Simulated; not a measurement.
# A bimetallic surface: Hf on Al(111), half in the top layer, both faces, part 3 of 3

Aim: core-level shifts, shell centres and work function of Hf on Al(111), half in the top layer, both faces. Spin–orbit coupling is left out of the bands throughout.

DFT, LDA, plane-wave PAW, default files, scalar-relativistic.

So far, work function, upper face (eV): step 2 (the clean face) 4.28; step 3 (relaxation) 4.41; step 4 (layer-resolved bands, DOS and potential) 4.41.

## (6) Before relaxation

The unrelaxed cell shows how much of the result comes from relaxation.

File input.yaml:

```yaml
crystal:
  lattice:
    - [5.713422792, 0.0, 0.0]
    - [2.856711396, 4.9479692804, 0.0]
    - [0.0, 0.0, 23.3299803501]
  atoms:
    - { symbol: Hf, position: [0.0, 0.0, 0.699956884] }
    - { symbol: Hf, position: [0.5, 0.0, 0.699956884] }
    - { symbol: Al, position: [0.0, 0.5, 0.699956884] }
    - { symbol: Al, position: [0.5, 0.5, 0.699956884] }
    - { symbol: Al, position: [0.833333333, 0.333333333, 0.599978442] }
    - { symbol: Al, position: [0.333333333, 0.333333333, 0.599978442] }
    - { symbol: Al, position: [0.833333333, 0.833333333, 0.599978442] }
    - { symbol: Al, position: [0.333333333, 0.833333333, 0.599978442] }
    - { symbol: Al, position: [0.166666667, 0.166666667, 0.5] }
    - { symbol: Al, position: [0.666666667, 0.166666667, 0.5] }
    - { symbol: Al, position: [0.166666667, 0.666666667, 0.5] }
    - { symbol: Al, position: [0.666666667, 0.666666667, 0.5] }
    - { symbol: Al, position: [0.0, 0.0, 0.400021558] }
    - { symbol: Al, position: [0.5, 0.0, 0.400021558] }
    - { symbol: Al, position: [0.0, 0.5, 0.400021558] }
    - { symbol: Al, position: [0.5, 0.5, 0.400021558] }
    - { symbol: Hf, position: [0.833333333, 0.333333333, 0.300043116] }
    - { symbol: Hf, position: [0.333333333, 0.333333333, 0.300043116] }
    - { symbol: Al, position: [0.833333333, 0.833333333, 0.300043116] }
    - { symbol: Al, position: [0.333333333, 0.833333333, 0.300043116] }
kpoints:
  mp_grid: { grid: [12, 12, 1] }
scf:
  occupations: { method: fermi_dirac, width: 0.05 }
  n_extra_bands: 19
hamiltonian:
  xc: lda
  pseudopotentials: { kind: paw }
output:
  forces: true
  write_potential: true
  volumetric_format: []
  dos:
    projected:
      site_lists:
        layer_1: [3, 2, 1, 0]
        layer_2: [4, 5, 6, 7]
        layer_3: [8, 9, 10, 11]
        other_layers: [12, 13, 14, 15, 16, 17, 18, 19]
    de: 0.05
    e_range: [-30, 12]
    method: { smearing: { sigma: 0.15, scheme: gaussian } }
  eigenstates:
    kpoints:
      - [0.33333333, -0.33333333, 0.0]
      - [0.25, -0.375, 0.0]
      - [0.16666667, -0.41666667, 0.0]
      - [0.08333333, -0.45833333, 0.0]
      - [0.0, 0.5, 0.0]
      - [-0.08333333, 0.45833333, 0.0]
      # [... 29 more points ...]
      - [0.25, 0.5, 0.0]
      - [0.29166667, -0.41666667, 0.0]
    e_range: [-8.0, 4.0]
    unfold:
      supercell_matrix: [[2, 0, 0], [0, 2, 0], [0, 0, 1]]
      layers:
        axis: 3
        edges: [0.12859, 0.425015, 0.425115, 0.574883, 0.574983, 0.871408]
```

Launch:

```console
$ dft run input.yaml --threads 4 --pin off --max-ram 14336MiB --backend cpu --events-out ev --progress --plain --runs-dir out
```

The job ended after 92 s (4 threads of Arm Neoverse V2, shared host; peak memory 2.9 GiB; 6 min of CPU time).

This step gave:

```
free energy                                    : -70110.0538 eV
energy at zero smearing                        : -70109.9985 eV
smearing term TS                               : 0.1105 eV
Fermi energy                                   : 3.766 eV
symmetry operations                            : 8
share of occupied states in no projected shell : 0.0061 of the occupied states in the window
DOS at the Fermi level                         : 13.71 states/eV/cell
work function, upper face                      : 4.200 eV
work function, lower face                      : 4.200 eV
```

A(k,E), total over k along the path and E. Zero: Fermi level.

Ten even steps from '_' (0.04 eV⁻¹) to '@' (3.30 eV⁻¹), each cell a mean:
```
::--==--====--........________..--++==--::::::::::--++++==::
==++--====++--......__________....==**++==--::....==----====
++--======++------..............::--==****====--======--==++
--::==++++--..::::--::::::::::::::::----++++++++====**======
==**--======::..::::::--------::::::--------++****++++++====
++--==++++::--------::::::::--------------==++****++++**++++
++++++**--------========--------------++::====--------++**++
**##**==----::....::::::::::::::::::::--**--::::::--==++**++
##**%%====----::..__..................::++--::::::--==**####
**%%##++--::::::....______..........----==++++--====--==++**
%%##++==--::::--::....________..::--::..--====++========++%%
@@##====--::....::--::::::::::--::..__..::----------==++**@@
##==--::--::..____....::::::::..____..::::--==::----==****%%
::--::::::..::..________..________..::....::==++==++******--
..--::::..::..::..______________..::....::::====++++++**::__
__::==..::....__::::..______..::::__..::..::--**####++::..__
__....::....::..__..::::::::::::....::....::--++==::..______
____::::..::..::..____........__..::....::::--....__________
______::::..::..::..__________..::....::..::..______________
______::::......__::::......::::....::..::::..______________
________::::..::..__..::--::::__..::..::::::________________
________..::::__::::__________..::....::::__________________
```
Columns: k along the path (Å⁻¹) from 0 to 3.47; rows upwards: E (eV) from -7.7 to 2.65.

Peaks of A(k,E) at the labelled points: for each region the eleven nearest the zero at most, each over 6 % of that point's highest, less those above the energy where the solved bands run out; weight and spread sum the levels within three half widths or 0.3 eV, so near peaks share levels. Peaks of the spectral function, the first 40 of 78 rows:

```csv
point,weight on,E (eV),A (1/eV),weight near the peak,rms spread of levels (eV)
K,total,-4.94,0.388,0.175,0
K,total,-3,4.879,4.389,0.259
K,total,-2.5,3.383,5.131,0.344
K,total,-1.46,2.938,2.065,0.134
K,total,-0.84,2.031,2.471,0.379
K,total,-0.34,2.282,2.592,0.409
K,total,0.24,2.646,1.83,0.232
K,total,1,1.66,1.49,0.296
K,total,1.62,2.525,1.834,0.126
K,top,-3.58,0.366,0.741,0.236
K,top,-3,1.153,1.255,0.271
K,top,-2.48,1.261,1.535,0.343
K,top,-1.46,0.986,0.688,0.137
K,top,-0.84,0.755,0.991,0.377
K,top,-0.34,0.983,1.056,0.392
K,top,0.24,1.08,0.789,0.242
K,top,1,0.555,0.47,0.296
K,top,1.62,0.828,0.591,0.125
K,middle,-3.02,2.576,1.877,0.191
K,middle,-1.48,0.965,0.688,0.13
K,middle,-0.86,0.524,0.489,0.334
K,middle,-0.4,0.322,0.298,0.222
K,middle,0.24,0.486,0.253,0.116
K,middle,1,0.548,0.549,0.296
K,middle,1.62,0.867,0.65,0.127
Γ,total,-5.36,1.388,0.902,0.136
Γ,total,-3.76,0.405,0.164,0.074
Γ,total,-3.1,1.423,1.043,0.138
Γ,total,-2.2,0.335,0.524,0.503
Γ,total,-1.66,0.462,0.448,0.354
Γ,total,-1.22,0.583,0.364,0.215
Γ,total,-0.58,1.714,1.211,0.105
Γ,total,0.54,1.422,1.429,0.286
Γ,total,0.98,0.947,1.066,0.221
Γ,total,1.7,0.538,0.254,0
Γ,top,-5.36,0.549,0.359,0.141
Γ,top,-3.76,0.173,0.078,0.071
Γ,top,-3.1,0.478,0.367,0.147
Γ,top,-2.2,0.151,0.246,0.504
Γ,top,-1.66,0.218,0.221,0.355
```

The DOS has structure finer than the step of the table below, so its rows give means over 1 eV, whole bins alone (the curve runs from -30.0 to 2.33 eV). Peaks (eV: height): total -11.8: 186; Hf 4f -11.8: 186; Al 3p -2.9: 5.84, -1.5: 5.99, -0.6: 5.65, 0.2: 6.15; Hf 5d 0.2: 7.58; Al 3s -6.2: 1.74, -4.5: 2.37, -3.0: 1.89, 1.9: 1.86.

* holds the states left over by the projection beside any projected weight of its own. Table of DOS by E, zero at the Fermi level; means over each step; 7 of 8 lines; values in states/eV/cell:

```csv
E (eV),total,Hf 4f,Al 3p,Hf 5d,Al 3s,Hf 6s,Hf 6p*
-13,0,0,0,0,0,0,0
-12,54.7,54.6,0.0179,0.0127,0.00711,0.00151,0.00303
-11,1.61,1.33,0.0690,0.00122,0.196,0.0146,6.4e-4
-10,1.43,0,0.633,0.00851,0.723,0.0622,0.00467
-9,2.44,1.9e-4,1.31,0.0306,0.971,0.116,0.0142
-8,3.52,5.1e-4,1.96,0.0918,1.24,0.203,0.0269
-7,4.04,8.0e-4,2.28,0.194,1.32,0.207,0.0367
-6,4.82,0.00127,2.71,0.318,1.53,0.208,0.0518
-5,6.07,0.00166,3.08,0.646,1.98,0.284,0.0751
-4,6.50,0.00189,3.42,0.914,1.78,0.292,0.0893
-3,8.27,0.00245,4.55,1.69,1.53,0.368,0.133
-2,9.51,0.00310,5.03,2.49,1.45,0.339,0.191
-1,10.9,0.00359,4.99,3.83,1.44,0.349,0.258
0,13.7,0.00450,5.23,6.13,1.39,0.489,0.480
1,11.1,0.00188,4.22,4.45,1.42,0.295,0.694
```

This run's widths, added to any smearing of the DOS itself: Gaussian 0.3 eV, Lorentzian 0.05 eV plus 0.03 an eV of depth. Intensity against binding energy, zero at the Fermi level; values in % of the maximum within 13 eV:

```csv
binding energy (eV),21.2 eV,60 eV,1486.7 eV,9251.7 eV
-1,0.798,0.247,0.0491,0.189
0,56.1,12.9,0.879,8.84
1,65.6,16.5,1.09,11.2
2,46.2,13.2,0.861,8.89
3,35.0,11.3,0.748,7.75
4,20.0,7.56,0.561,5.63
5,14.9,6.50,0.535,5.13
6,8.45,4.80,0.458,3.70
7,5.82,3.93,0.484,3.22
8,3.57,3.24,0.592,2.90
9,2.02,2.65,0.890,2.47
10,1.11,2.96,1.97,2.96
11,-,11.1,10.9,11.2
12,-,69.9,69.9,69.9
13,-,4.03,3.99,4.05
14,-,1.22,1.18,1.24
15,-,0.593,0.562,0.616
16,-,0.356,0.328,0.384
17,-,0.243,0.215,0.276
18,-,0.181,0.152,0.220
19,-,0.144,0.114,0.192
20,-,0.122,0.0887,0.181
21,-,0.110,0.0716,0.184
22,-,0.106,0.0596,0.201
23,-,0.109,0.0512,0.234
24,-,0.123,0.0458,0.294
25,-,0.152,0.0431,0.402
26,-,0.214,0.0441,0.609
27,-,0.356,0.0527,1.07
28,-,0.782,0.0857,2.44
29,-,3.05,0.274,9.70
```

From the Fermi level. The planar mean, electrostatic potential by z:

```csv
z (Å),"planar mean, electrostatic potential (eV)"
0.0,4.20
0.5,4.20
1.0,4.20
1.5,4.20
2.0,4.20
2.5,4.20
3.0,4.20
3.5,4.18
4.0,4.15
4.5,4.03
5.0,3.63
5.5,2.43
6.0,-1.19
6.5,-9.12
7.0,-11.9
7.5,-9.06
8.0,-1.68
8.5,-2.27
9.0,-6.81
9.5,-7.33
10.0,-4.40
10.5,-0.364
11.0,-4.42
11.5,-7.45
12.0,-7.07
12.5,-2.35
13.0,-0.912
13.5,-6.13
14.0,-7.36
14.5,-5.83
15.0,-0.949
15.5,-3.79
16.0,-10.8
16.5,-11.7
17.0,-6.48
17.5,0.532
18.0,2.99
18.5,3.82
19.0,4.08
19.5,4.16
20.0,4.19
20.5,4.20
21.0,4.20
21.5,4.20
22.0,4.20
22.5,4.20
23.0,4.20
```

Spectra as before, but with a recipe of its own (widths, and in some runs the light), which changes peak heights and what is resolved: Gaussian 0.3 eV, Lorentzian 0.05 eV plus 0.03 times the binding energy, linear light, analyser at 0°, emission 0° from the normal, Fermi edge at 20 K; some photon energies differ too.

Levels are drawn here with a half width of 0.2 eV, so heights of A(k,E) don't compare between steps with other widths.

Side by side:

```csv
quantity,this run,base run,difference
"work function, upper face (eV)",4.2003,4.4089,-0.209
"work function, lower face (eV)",4.2003,4.4089,-0.209
DOS at the Fermi level (states/eV/cell),13.714,12.400,1.31
```

The two runs differ clearly in the work function, upper face: 4.20 eV against 4.41 eV.

## (7) Constant-energy maps

Analysers record intensity over the zone at fixed energy, so the same weights are taken on a square grid of wave vectors.

File input.yaml:

```yaml
crystal:
  lattice:
    - [5.713422792, 0.0, 0.0]
    - [2.856711396, 4.9479692804, 0.0]
    - [0.0, 0.0, 23.3299803501]
  atoms:
    - { symbol: Hf, position: [0.043625784, -0.0872515679, 0.6901775517] }
    - { symbol: Hf, position: [0.543625784, -0.0872515679, 0.6901775517] }
    - { symbol: Al, position: [0.0437659179, 0.4124681643, 0.7098562201] }
    - { symbol: Al, position: [0.5437659179, 0.4124681643, 0.7098562201] }
    - { symbol: Al, position: [0.8294283684, 0.3411432631, 0.6037441309] }
    - { symbol: Al, position: [0.3294283684, 0.3411432631, 0.6037441309] }
    - { symbol: Al, position: [0.8318096939, 0.8363806121, 0.5913108949] }
    - { symbol: Al, position: [0.3318096939, 0.8363806121, 0.5913108949] }
    - { symbol: Al, position: [0.1666666667, 0.1666666667, 0.5] }
    - { symbol: Al, position: [0.6666666667, 0.1666666667, 0.5] }
    - { symbol: Al, position: [0.1666666667, 0.6666666667, 0.5] }
    - { symbol: Al, position: [0.6666666667, 0.6666666667, 0.5] }
    - { symbol: Al, position: [0.0039049649, -0.0078099298, 0.3962558691] }
    - { symbol: Al, position: [0.5039049649, -0.0078099298, 0.3962558691] }
    - { symbol: Al, position: [0.0015236394, 0.4969527212, 0.4086891051] }
    - { symbol: Al, position: [0.5015236394, 0.4969527212, 0.4086891051] }
    - { symbol: Hf, position: [0.7897075494, 0.4205849013, 0.3098224483] }
    - { symbol: Hf, position: [0.2897075494, 0.4205849013, 0.3098224483] }
    - { symbol: Al, position: [0.7895674155, 0.9208651691, 0.2901437799] }
    - { symbol: Al, position: [0.2895674155, 0.9208651691, 0.2901437799] }
kpoints:
  mp_grid: { grid: [12, 12, 1] }
scf:
  occupations: { method: fermi_dirac, width: 0.05 }
  n_extra_bands: 20
hamiltonian:
  xc: lda
  pseudopotentials: { kind: paw }
output:
  forces: true
  write_potential: true
  volumetric_format: []
  eigenstates:
    kpoints:
      - [-0.4321782, 0.0436082, 0.0]
      - [-0.2889604, 0.1152172, 0.0]
      - [-0.1457426, 0.186826, 0.0]
      - [-0.0025248, 0.258435, 0.0]
      - [0.140693, 0.3300438, 0.0]
      - [0.283911, 0.4016528, 0.0]
      # [... 113 more points ...]
      - [-0.1432178, -0.071609, 0.0]
      - [0.0, 0.0, 0.0]
    e_range: [-3.0, 1.5]
    unfold:
      supercell_matrix: [[2, 0, 0], [0, 2, 0], [0, 0, 1]]
      layers:
        axis: 3
        edges: [0.118691, 0.431516, 0.431616, 0.568382, 0.568482, 0.881308]
```

Wall time 2.8 min (4 threads); peak memory 3.9 GiB.

This step gave:

| Item | Value |
| --- | --- |
| free energy | -70110.4078 eV |
| energy at zero smearing | -70110.3570 eV |
| smearing term TS | 0.1016 eV |
| Fermi energy | 3.610 eV |
| work function, upper face | 4.409 eV |
| work function, lower face | 4.409 eV |

A(k, E = +0.00 eV), top over kx and ky. Zero: Fermi level; centre [0, 0, 0]; axes [1, 0, 0], [0, 1, 0].

Ten even steps from '0' (0.09 eV⁻¹) to '9' (2.14 eV⁻¹):
```
103352256323652253301
120006254111452600021
000300130111031003000
130007265111562700031
104172245323542271401
104491135121531194401
001010026000620010100
219540111131111045912
226250112222211052622
270002122000221200072
100300010000010003001
270002122000221200072
226250112222211052622
219540111131111045912
001010026000620010100
104491135121531194401
104172245323542271401
130007265111562700031
000300130111031003000
120006254111452600021
103352256323652253301
```
Columns: kx (Å⁻¹) from -1.57 to 1.57; rows upwards: ky (Å⁻¹) from -1.57 to 1.57.

A(k, E = -0.50 eV), top over kx and ky. Zero: Fermi level; centre [0, 0, 0]; axes [1, 0, 0], [0, 1, 0].

Ten even steps from '_' (0.06 eV⁻¹) to '@' (1.99 eV⁻¹):
```
++..::--::::@@**__..--..__**@@::::--::..++
__==::::::**..--::......::--..**::::::==__
..%%::::**@@..==@@::::::@@==..@@**::::%%..
__==::....**::----......----::**....::==__
==::--**----%%--....::....--%%----**--::==
..........::--____##@@##____--::..........
--__##..**__::____..**..____::__**..##__--
--::..........____======____..........::--
@@::--**::::==..____..____..==::::**--::@@
::++::..::++__..::______::..__++::..::++::
::@@**....##....**..__..**....##....**@@::
::++::..::++__..::______::..__++::..::++::
@@::--**::::==..____..____..==::::**--::@@
--::..........____======____..........::--
--__##..**__::____..**..____::__**..##__--
..........::--____##@@##____--::..........
==::--**----%%--....::....--%%----**--::==
__==::....**::----......----::**....::==__
..%%::::**@@..==@@::::::@@==..@@**::::%%..
__==::::::**..--::......::--..**::::::==__
++..::--::::@@**__..--..__**@@::::--::..++
```
Columns: kx (Å⁻¹) from -1.57 to 1.57; rows upwards: ky (Å⁻¹) from -1.57 to 1.57.

Levels are drawn here with a half width of 0.08 eV, so heights of A(k,E) don't compare between steps with other widths.

In the map at +0.00 eV the intensity peaks 1.35 Å⁻¹ from the map's centre (the map runs past the first zone), and 35 % of the points pass 30 % of that peak; the grid step of 0.16 Å⁻¹ is coarse against sharp contours.

## (8) Outcome

| Property | Result |
| --- | --- |
| work function | 4.41 eV |
| change from the clean face | +0.13 eV |
| states held at the top | -0.40 eV at K (47 % on each face); 0.99 eV at Γ (47 % on each face) |
| Hf 5d centre of the filled part above −10 eV, from the plotted curve, layer 1 | -1.92 eV |
| Al core shifts among the listed atoms, from the last listed one | -0.67 to +0.00 eV |

What this shows: The Fermi level of Hf on Al(111), half in the top layer, both faces lies 4.41 eV below the vacuum, a change of +0.13 eV from the clean face. 2 levels of weight over 0.3 between −3.0 and 2.8 eV at the labelled points keep to the outer layers (over 36 % in the top region, under 6 % in the middle), as surface states do; of these the nearest to the zero is at -0.40 eV (K). Core shifts: Al -0.67 to +0.00 eV. Among the sites run, the most bound Al 2p level is that of Al9 (layer 3), bonded to 12 Al; the least bound, 0.67 eV shallower, that of Al4 (layer 1), tied with Al3, bonded to 4 Hf and 4 Al. At 21.2 eV the valence spectrum has its highest listed peaks within 10.1 eV at 0.2 eV (Hf 5d) and 1.4 eV (Hf 5d). At 1486.7 eV the valence spectrum has its highest listed peak within 13 eV at 11.6 eV (Hf 4f). The shell named is the one with most of the intensity, cross sections included, not always the one with most states there. With the starting positions, the work function moves from 4.41 to 4.20 eV. Semilocal functionals put filled localised shells such as Hf 4f too near the top of the filled states. The window's lower edge cuts through the Hf 5p line, so its counts, centres and shares of the area are artefacts of the cut. Spin–orbit coupling is left out, which matters for the heavy atoms here. The slab's own atoms span 9.8 Å, so bulk bands appear as a few quantum-well levels, and states of the two faces can mix.

[Logs are printed without paths, hosts, clocks, repeated set-up lines and the standing remarks that a program may print on its own settings, such as how far it seeks lower states.]

[Hosts, paths, dates, database ids (printed as entryN), source tags and the programs' standing remarks are cut or masked in the printed files.]

[Maps of the electrostatic potential energy from the program leave out the sawtooth potential of an applied field or a dipole correction, so their vacuum need not be flat; work functions include it.]
